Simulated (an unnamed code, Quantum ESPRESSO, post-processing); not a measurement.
# Ta(110), 5 layers: capacitance across a vacuum gap, part 4 of 6

How does the Fermi level of Ta(110), 5 layers move as charge is added against a counter-electrode?

Quantum ESPRESSO 7.5; plane-wave DFT, PBE, GBRV ultrasoft pseudopotentials; geometry by the unnamed code with PAW datasets.

So far. Step 7 (Ground state: charge 0.0232 e): The electrode's potential over the Fermi level goes from 5.832 to 6.909 eV, the far face's from 4.826 to 4.832 eV.

**8. Ground state: charge 0.0465 e**

Contents of q5.in:

```
&control
  prefix = 'q5'
  outdir = './out'
  pseudo_dir = './pseudo'
  calculation = 'scf'
  tprnfor = .true.
/
&system
  ibrav = 0
  nat = 5
  ntyp = 1
  ecutwfc = 40
  ecutrho = 200
  occupations = 'smearing'
  smearing = 'mv'
  degauss = 0.02
  assume_isolated = 'esm'
  esm_bc = 'bc3'
  tot_charge = 0.0465
/
&electrons
  conv_thr = 1e-08
  mixing_beta = 0.4
  electron_maxstep = 120
  mixing_mode = 'local-TF'
  startingpot = 'file'
/
ATOMIC_SPECIES
  Ta  180.9479  ta_pbe_v1.uspp.F.UPF
CELL_PARAMETERS angstrom
  2.34052344570000 -1.65500000000000 0.00000000000000
  2.34052344570000 1.65500000000000 0.00000000000000
  0.00000000000000 0.00000000000000 24.36209378290000
ATOMIC_POSITIONS crystal
  Ta  0.000000000000 0.000000000000 -0.129165762997
  Ta  0.500000000000 0.500000000000 -0.033093419297
  Ta  0.000000000000 0.000000000000 0.062978924303
  Ta  0.500000000000 0.500000000000 0.159989652351
  Ta  0.000000000000 0.000000000000 0.252307888085
K_POINTS automatic
  10 10 1 0 0 0
```

On the command line:

```bash
cp -r out/q4.save out/q5.save
OMP_NUM_THREADS=1 mpirun -n 4 pw.x -nk 4 -in q5.in > q5.out
```

What it wrote:

```text
[banner, memory and clock lines left out]
Program PWSCF v.7.5 starts
[...]
Message from routine setup:
[...]
number of electrons       =        64.95
     number of Kohn-Sham states=           39
     kinetic-energy cutoff     =      40.0000  Ry
     charge density cutoff     =     200.0000  Ry
[...]
number of k points=    31  Marzari-Vanderbilt smearing, width (Ry)=  0.0200
[...]
Dense  grid:    60823 G-vectors     FFT dimensions: (  25,  25, 216)
[...]
The initial density is read from file :
[...]
negative rho (up, down):  4.857E-01 0.000E+00
     Starting wfcs are   65 randomized atomic wfcs
[...]
negative rho (up, down):  4.871E-01 0.000E+00
[...]
estimated scf accuracy    <      19.66852134 Ry
[...]
negative rho (up, down):  4.873E-01 0.000E+00
[...]
estimated scf accuracy    <       0.62167819 Ry
[...]
negative rho (up, down):  4.866E-01 0.000E+00
[...]
estimated scf accuracy    <       0.24474358 Ry
[...]
negative rho (up, down):  4.861E-01 0.000E+00
[...]
estimated scf accuracy    <       0.03119472 Ry
[...]
negative rho (up, down):  4.857E-01 0.000E+00
[...]
estimated scf accuracy    <       0.11458269 Ry
[...]
negative rho (up, down):  4.853E-01 0.000E+00
[...]
estimated scf accuracy    <       0.01437488 Ry
[...]
negative rho (up, down):  4.854E-01 0.000E+00
[...]
estimated scf accuracy    <       0.02788857 Ry
[...]
negative rho (up, down):  4.852E-01 0.000E+00
[...]
estimated scf accuracy    <       0.02754447 Ry
[...]
negative rho (up, down):  4.853E-01 0.000E+00
[...]
estimated scf accuracy    <       0.00948884 Ry
[...]
negative rho (up, down):  4.854E-01 0.000E+00
[...]
estimated scf accuracy    <       0.00151287 Ry
[...]
negative rho (up, down):  4.854E-01 0.000E+00
[...]
estimated scf accuracy    <       0.01377660 Ry
[...]
negative rho (up, down):  4.853E-01 0.000E+00
[...]
estimated scf accuracy    <       0.00743591 Ry
[...]
negative rho (up, down):  4.854E-01 0.000E+00
[...]
estimated scf accuracy    <       0.00524207 Ry
[...]
negative rho (up, down):  4.856E-01 0.000E+00
[...]
estimated scf accuracy    <       0.00005154 Ry
[...]
negative rho (up, down):  4.856E-01 0.000E+00
[...]
estimated scf accuracy    <       0.00028946 Ry
[...]
negative rho (up, down):  4.856E-01 0.000E+00
[...]
estimated scf accuracy    <       0.00006528 Ry
[...]
negative rho (up, down):  4.856E-01 0.000E+00
[...]
estimated scf accuracy    <       0.00002169 Ry
[...]
negative rho (up, down):  4.859E-01 0.000E+00
[...]
estimated scf accuracy    <       0.00006373 Ry
[...]
negative rho (up, down):  4.859E-01 0.000E+00
[...]
estimated scf accuracy    <       0.00002859 Ry
[...]
negative rho (up, down):  4.859E-01 0.000E+00
[...]
estimated scf accuracy    <       0.00001455 Ry
[...]
negative rho (up, down):  4.859E-01 0.000E+00
[...]
estimated scf accuracy    <       0.00000053 Ry
[...]
negative rho (up, down):  4.859E-01 0.000E+00
[...]
estimated scf accuracy    <       0.00000332 Ry
[...]
negative rho (up, down):  4.859E-01 0.000E+00
[...]
estimated scf accuracy    <       0.00000290 Ry
[...]
negative rho (up, down):  4.859E-01 0.000E+00
[...]
estimated scf accuracy    <       0.00000313 Ry
[...]
negative rho (up, down):  4.859E-01 0.000E+00
[...]
estimated scf accuracy    <       0.00000325 Ry
[...]
negative rho (up, down):  4.859E-01 0.000E+00
[...]
estimated scf accuracy    <       0.00000240 Ry
[...]
negative rho (up, down):  4.859E-01 0.000E+00
[...]
estimated scf accuracy    <       0.00000162 Ry
[...]
negative rho (up, down):  4.859E-01 0.000E+00
[...]
estimated scf accuracy    <       0.00000199 Ry
[...]
negative rho (up, down):  4.859E-01 0.000E+00
[...]
estimated scf accuracy    <       0.00000378 Ry
[...]
negative rho (up, down):  4.859E-01 0.000E+00
[...]
estimated scf accuracy    <       0.00000372 Ry
[...]
negative rho (up, down):  4.859E-01 0.000E+00
[...]
estimated scf accuracy    <       0.00000058 Ry
[...]
negative rho (up, down):  4.859E-01 0.000E+00
[...]
estimated scf accuracy    <       0.00000060 Ry
[...]
negative rho (up, down):  4.860E-01 0.000E+00
[...]
estimated scf accuracy    <       0.00000111 Ry
[...]
negative rho (up, down):  4.860E-01 0.000E+00
[...]
estimated scf accuracy    <       0.00000060 Ry
[...]
negative rho (up, down):  4.859E-01 0.000E+00
[...]
estimated scf accuracy    <       0.00000080 Ry
[...]
negative rho (up, down):  4.860E-01 0.000E+00
[...]
estimated scf accuracy    <       0.00000068 Ry
[...]
negative rho (up, down):  4.859E-01 0.000E+00
[...]
estimated scf accuracy    <       0.00000091 Ry
[...]
negative rho (up, down):  4.859E-01 0.000E+00
[...]
estimated scf accuracy    <       0.00000110 Ry
[...]
negative rho (up, down):  4.859E-01 0.000E+00
[...]
estimated scf accuracy    <       0.00000002 Ry
[...]
negative rho (up, down):  4.859E-01 0.000E+00
[...]
estimated scf accuracy    <       0.00000002 Ry
[...]
negative rho (up, down):  4.859E-01 0.000E+00
[...]
estimated scf accuracy    <       0.00000001 Ry
[...]
negative rho (up, down):  4.859E-01 0.000E+00
[...]
the Fermi energy is    -9.1165 ev
!    total energy              =    -709.20037913 Ry
     estimated scf accuracy    <          6.6E-09 Ry
     smearing contrib. (-TS)   =       0.00234923 Ry
     internal energy E=F+TS    =    -709.20272836 Ry
[...]
one-electron contribution =  -63437.72884874 Ry
     hartree contribution      =   31684.82010550 Ry
     xc contribution           =    -211.01507436 Ry
     ewald contribution        =   31254.72108923 Ry
     convergence has been achieved in  42 iterations
     negative rho (up, down):  4.859E-01 0.000E+00
[...]
Total force =     0.026011     Total SCF correction =     0.000621
[...]
```

Numbers from this step:

```
Fermi energy                                                   : -9.117 eV
vacuum line at the lower end of the cell, over the Fermi level : 4.818 eV
slope of the potential above                                   : 1.084 eV/Å
vacuum line at the upper end of the cell, over the Fermi level : 9.115 eV
```

The electrode's potential over the Fermi level goes from 6.909 to 9.115 eV, the far face's from 4.832 to 4.818 eV.

Gauss's law asks for a slope of 180.95 q/A = 1.086 eV/Å in the gap; the run gives 1.084.

Each curve counts from the Fermi level of its own run.

The potential energy (potential at -0.0232 e) oscillates, so the rows of the table below give means over windows of 2.37 Å about each position, cut where the curve ends. Its maxima inside the range that stand out by 2 % of the span (Å: eV): -2.0: -1.33, 0.3: -1.29, 2.7: -1.11, 5.1: -2.15, 8.7: 4.31. Its minima: -3.4: -7.91, -0.8: -7.73, 1.6: -7.60, 3.8: -7.71, 6.3: -7.92.

The runs together. Potential energy against z; means over each step:

| z (Å) | potential at -0.0232 e (eV) | potential at -0.0116 e (eV) | potential at 0 e (eV) | potential at 0.0116 e (eV) | potential at 0.0232 e (eV) | potential at 0.0465 e (eV) |
| --- | --- | --- | --- | --- | --- | --- |
| -10.99 | 4.83 | 4.84 | 4.83 | 4.83 | 4.83 | 4.82 |
| -8.62 | 4.83 | 4.83 | 4.83 | 4.83 | 4.83 | 4.82 |
| -6.26 | 4.67 | 4.68 | 4.68 | 4.67 | 4.68 | 4.66 |
| -3.89 | -3.30 | -3.29 | -3.29 | -3.30 | -3.29 | -3.30 |
| -1.52 | -5.38 | -5.37 | -5.37 | -5.38 | -5.37 | -5.38 |
| 0.85 | -5.33 | -5.33 | -5.32 | -5.33 | -5.33 | -5.33 |
| 3.22 | -5.28 | -5.28 | -5.28 | -5.28 | -5.28 | -5.28 |
| 5.59 | -5.82 | -5.82 | -5.81 | -5.82 | -5.82 | -5.82 |
| 7.96 | 2.07 | 2.12 | 2.17 | 2.23 | 2.29 | 2.43 |
| 10.33 | 3.68 | 4.21 | 4.76 | 5.32 | 5.90 | 7.11 |

**9. Potential against charge, and the capacitance**

Numbers from this step:

| Item | Value |
| --- | --- |
| mean capacitance (straight-line fit) | 2.248 μF/cm² |
| effective gap ε₀/C | 3.939 Å |

Electrode's potential less the Fermi level against charge of the slab:

| charge of the slab (1e13 e/cm²) | electrode's potential less the Fermi level (eV) |
| --- | --- |
| -2.99 | 2.71 |
| -1.50 | 3.73 |
| 0.00 | 4.77 |
| 1.50 | 5.83 |
| 2.99 | 6.91 |
| 6.00 | 9.11 |

Differential capacitance against charge of the slab:

| charge of the slab (1e13 e/cm²) | differential capacitance (μF/cm²) |
| --- | --- |
| -2.25 | 2.35 |
| -0.75 | 2.30 |
| 0.75 | 2.26 |
| 2.25 | 2.23 |
| 4.50 | 2.18 |

**10. Self-consistent run: constant Fermi level -5.5 eV**

GC-SCF turns the question round: the Fermi level is set (gcscf_mu, against the electrode) and the charge is found.

mu0.in is the input of step 8 with these lines changed:

```diff
@@ -1,3 +1,3 @@
 &control
-  prefix = 'q5'
+  prefix = 'mu0'
   outdir = './out'
@@ -18,10 +18,14 @@
   esm_bc = 'bc3'
-  tot_charge = 0.0465
+  lgcscf = .true.
+  gcscf_mu = -5.5
+  gcscf_conv_thr = 0.001
 /
 &electrons
-  conv_thr = 1e-08
-  mixing_beta = 0.4
-  electron_maxstep = 120
-  mixing_mode = 'local-TF'
-  startingpot = 'file'
+  conv_thr = 1e-09
+  mixing_beta = 0.2
+  electron_maxstep = 160
+  mixing_mode = 'TF'
+  diagonalization = 'rmm-davidson'
+  diago_rmm_conv = .false.
+  diago_full_acc = .true.
 /
```

On the command line:

```bash
OMP_NUM_THREADS=1 mpirun -n 4 pw.x -nk 4 -in mu0.in > mu0.out
```

What it wrote:

```text
[banner, memory and clock lines left out]
Program PWSCF v.7.5 starts
[citation notice left out]

[...]
Message from routine iosys:
[...]
Message from routine setup:
[...]
bravais-lattice index     =            0
     lattice parameter (alat)  =       5.4170  a.u.
     unit-cell volume          =    1273.6562 (a.u.)^3
     number of atoms/cell      =            5
     number of atomic types    =            1
     number of electrons       =        65.00
     number of Kohn-Sham states=           40
     kinetic-energy cutoff     =      40.0000  Ry
     charge density cutoff     =     200.0000  Ry
     scf convergence threshold =      1.0E-09
     mixing beta               =       0.2000
     number of iterations used =            8  TF        mixing
     Exchange-correlation= SLA  PW   PBE  PBE
                           (   1   4   3   4   0   0   0)

     Effective Screening Medium Method
     Boundary Conditions: Vacuum-Slab-Metal
     total charge in unit cell        =   0.0000
     grid points for fit at edges     =        4

     >>>>> Grand-Canonical SCF is activated <<<<<
     Initial Total Charge  =     0.000000 e
     Target Fermi Energy   =    -5.500000 eV
     Thr. of Fermi Energy  =     0.001000 eV
     Wave-shift of Kerker  =     0.400000 bohr^-1
     Wave-shift of Hartree =     1.500000 bohr^-1
     Mixing Rate of Fermi  =     0.050000

[...]
PseudoPot. # 1 for Ta read from file:
     ./pseudo/ta_pbe_v1.uspp.F.UPF
     Pseudo is Ultrasoft + core correction, Zval = 13.0
     Generated by new atomic code, or converted to UPF format
     Using radial grid of  921 points,  7 beta functions with:
                l(1) =   0
                l(2) =   0
                l(3) =   1
                l(4) =   1
                l(5) =   2
                l(6) =   2
                l(7) =   3
     Q(r) pseudized with  6 coefficients,  rinner =    1.300   1.300   1.300
                                                       1.300   1.300   1.300
                                                       1.300

     atomic species   valence    mass     pseudopotential
     Ta               13.00   180.94790     Ta( 1.00)

      4 Sym. Ops. (no inversion) found

[...]
number of k points=    31  Marzari-Vanderbilt smearing, width (Ry)=  0.0200
[...]
Dense  grid:    60823 G-vectors     FFT dimensions: (  25,  25, 216)

     Smooth grid:    43425 G-vectors     FFT dimensions: (  24,  24, 192)

     Initial potential from superposition of free atoms

     starting charge      64.9944, renormalised to      65.0000

     negative rho (up, down):  4.657E-01 0.000E+00
     Starting wfcs are   65 randomized atomic wfcs

     Self-consistent Calculation

     iteration #  1     ecut=    40.00 Ry     beta= 0.20
     Davidson diagonalization with overlap
     ethr =  1.00E-05,  avg # of iterations = 23.1

     negative rho (up, down):  4.684E-01 0.000E+00

     total energy              =    -709.16258131 Ry
     estimated scf accuracy    <       0.21330701 Ry

     total charge of GC-SCF    =      -0.00824320 e
     the Fermi energy          =      -7.42822351 eV
                        (error :       1.92822351 eV)

     iteration #  2     ecut=    40.00 Ry     beta= 0.20
[...]
negative rho (up, down):  4.696E-01 0.000E+00

[...]
total energy              =    -709.19961695 Ry
     estimated scf accuracy    <       0.10617403 Ry

     total charge of GC-SCF    =      -0.00661332 e
     the Fermi energy          =      -5.21231542 eV
                        (error :       0.28768458 eV)

     iteration #  3     ecut=    40.00 Ry     beta= 0.20
     RMM-DIIS diagonalization
     c_bands:  1 eigenvalues not converged
     c_bands:  3 eigenvalues not converged
     c_bands:  3 eigenvalues not converged
     c_bands:  2 eigenvalues not converged
     c_bands:  2 eigenvalues not converged
     c_bands:  3 eigenvalues not converged
     c_bands:  3 eigenvalues not converged
[...]
negative rho (up, down):  4.704E-01 0.000E+00

[...]
total energy              =    -709.14580967 Ry
     estimated scf accuracy    <       0.15829757 Ry

     total charge of GC-SCF    =      -0.00814943 e
     the Fermi energy          =      -6.34695814 eV
                        (error :       0.84695814 eV)

     iteration #  4     ecut=    40.00 Ry     beta= 0.20
     RMM-DIIS diagonalization
     c_bands:  1 eigenvalues not converged
     c_bands:  2 eigenvalues not converged
     c_bands:  1 eigenvalues not converged
[...]
negative rho (up, down):  4.768E-01 0.000E+00

[...]
total energy              =    -709.17777260 Ry
     estimated scf accuracy    <       0.06426718 Ry

     total charge of GC-SCF    =      -0.00679954 e
     the Fermi energy          =      -5.17558561 eV
                        (error :       0.32441439 eV)

     iteration #  5     ecut=    40.00 Ry     beta= 0.20
[...]
negative rho (up, down):  4.804E-01 0.000E+00

[...]
total energy              =    -709.21328237 Ry
     estimated scf accuracy    <       0.02510943 Ry

     total charge of GC-SCF    =      -0.00134779 e
     the Fermi energy          =      -5.32940963 eV
                        (error :       0.17059037 eV)

     iteration #  6     ecut=    40.00 Ry     beta= 0.20
     RMM-DIIS diagonalization
     c_bands:  1 eigenvalues not converged
     c_bands:  1 eigenvalues not converged
[...]
negative rho (up, down):  4.813E-01 0.000E+00

[...]
total energy              =    -709.22575305 Ry
     estimated scf accuracy    <       0.00380110 Ry

     total charge of GC-SCF    =      -0.00212847 e
     the Fermi energy          =      -5.77641117 eV
                        (error :       0.27641117 eV)

[...]
iteration # 36     ecut=    40.00 Ry     beta= 0.20
     RMM-DIIS diagonalization
[...]
negative rho (up, down):  4.859E-01 0.000E+00

[...]
total energy              =    -709.22444889 Ry
     estimated scf accuracy    <          1.8E-09 Ry

     total charge of GC-SCF    =       0.00796197 e
     the Fermi energy          =      -5.49984671 eV
                        (error :       0.00015329 eV)

     iteration # 37     ecut=    40.00 Ry     beta= 0.20
     RMM-DIIS diagonalization
[...]
negative rho (up, down):  4.859E-01 0.000E+00

[...]
total energy              =    -709.22447003 Ry
     estimated scf accuracy    <          1.2E-09 Ry

     total charge of GC-SCF    =       0.00796530 e
     the Fermi energy          =      -5.49985929 eV
                        (error :       0.00014071 eV)

     iteration # 38     ecut=    40.00 Ry     beta= 0.20
     RMM-DIIS diagonalization
[...]
negative rho (up, down):  4.859E-01 0.000E+00

[...]
total energy              =    -709.22442879 Ry
     estimated scf accuracy    <          1.2E-09 Ry

     total charge of GC-SCF    =       0.00798380 e
     the Fermi energy          =      -5.49985691 eV
                        (error :       0.00014309 eV)

     iteration # 39     ecut=    40.00 Ry     beta= 0.20
     RMM-DIIS diagonalization
[...]
negative rho (up, down):  4.859E-01 0.000E+00

[...]
End of self-consistent calculation

          k = 0.0000 0.0000 0.0000 (  5519 PWs)   bands (ev):

   -73.0646 -73.0150 -72.7114 -72.6655 -72.6195 -39.8716 -39.8065 -39.4504
   -39.1831 -39.1660 -39.0641 -38.9675 -38.9389 -38.9197 -38.7873 -38.7649
   -38.6959 -38.6724 -38.6628 -38.6188 -13.1015 -12.2880 -11.1107 -10.2352
    -9.9083  -6.9902  -6.7240  -6.1385  -5.9024  -5.8360  -5.5058  -5.2183
    -5.0313  -4.9918  -4.8069  -4.5320  -4.1997  -3.7227  -2.2670  -2.1995

          k = 0.0612 0.0866 0.0000 (  5501 PWs)   bands (ev):

   -73.0592 -73.0093 -72.7049 -72.6601 -72.6159 -39.8462 -39.7925 -39.4630
   -39.2453 -39.2073 -39.0759 -39.0076 -38.9808 -38.9324 -38.8551 -38.7486
   -38.7417 -38.7180 -38.6892 -38.6495 -12.7810 -11.9838 -10.8122  -9.9141
    -9.5827  -6.9371  -6.6931  -6.1292  -6.0525  -5.9295  -5.5388  -5.3828
    -5.2611  -5.1035  -4.7395  -4.6127  -4.4232  -3.4879  -2.4867  -2.4208

[...]
the Fermi energy is    -5.5000 ev

!    total energy              =    -709.22448722 Ry
     estimated scf accuracy    <          5.0E-10 Ry

!    total charge of GC-SCF    =       0.00798850 e
     smearing contrib. (-TS)   =       0.00243325 Ry
     internal energy E=F+TS    =    -709.22692047 Ry

     The total energy is F=E-TS. E is the sum of the following terms:
     one-electron contribution =  -63455.02073948 Ry
     hartree contribution      =   31702.10386655 Ry
     xc contribution           =    -211.02790747 Ry
     ewald contribution        =   31254.72108923 Ry
     pot.stat. contrib. (-muN) =      -0.00322929 Ry

     convergence has been achieved in  39 iterations

     negative rho (up, down):  4.859E-01 0.000E+00

     Forces acting on atoms (cartesian axes, Ry/au):

     atom    1 type  1   force =     0.00000000    0.00000000    0.01818141
     atom    2 type  1   force =     0.00000000    0.00000000   -0.01833648
     atom    3 type  1   force =     0.00000000    0.00000000    0.00051797
     atom    4 type  1   force =     0.00000000    0.00000000    0.00148753
     atom    5 type  1   force =     0.00000000    0.00000000   -0.00181176

     Total force =     0.025934     Total SCF correction =     0.000434

[...]
```

Read from the output:

```
Fermi energy                                                   : -5.5 eV
charge found by GC-SCF                                         : 0.007989 e
vacuum line at the lower end of the cell, over the Fermi level : 4.826 eV
slope of the potential above                                   : 0.1866 eV/Å
vacuum line at the upper end of the cell, over the Fermi level : 5.500 eV
```

The potential energy, planar mean oscillates, so the rows of the table below give means over windows of 2.37 Å about each position, cut where the curve ends. Its maxima inside the range that stand out by 2 % of the span (Å: eV): -2.0: -1.33, 0.3: -1.29, 2.7: -1.11, 5.1: -2.15. Its minima: -3.4: -7.91, -0.8: -7.73, 1.6: -7.60, 3.8: -7.71, 6.3: -7.92.

Electrostatic potential energy of an electron; zero at the Fermi level. The potential energy, planar mean by z; means over each step:

z (Å), potential energy, planar mean (eV) and a bar from the least value:
```
   -10.99       4.83 #############################
    -8.62       4.83 #############################
    -6.26       4.67 #############################
    -3.89      -3.30 #######
    -1.52      -5.38 #
     0.85      -5.33 #
     3.22      -5.28 #
     5.59      -5.82 
     7.96       2.21 ######################
    10.33       5.15 ##############################
```

Gauss's law asks for a slope of 180.95 q/A = 0.187 eV/Å in the gap; the run gives 0.187.

[end of part 4 of 6]

[Logs are printed without paths, hosts, clocks, repeated set-up lines and the standing remarks that a program may print on its own settings, such as how far it seeks lower states.]

[Hosts, paths, dates, database ids (printed as entryN), source tags and the programs' standing remarks are cut or masked in the printed files.]

[Maps of the electrostatic potential energy from the unnamed code leave out the sawtooth potential of an applied field or a dipole correction, so their vacuum need not be flat; planar profiles and work functions include it.]
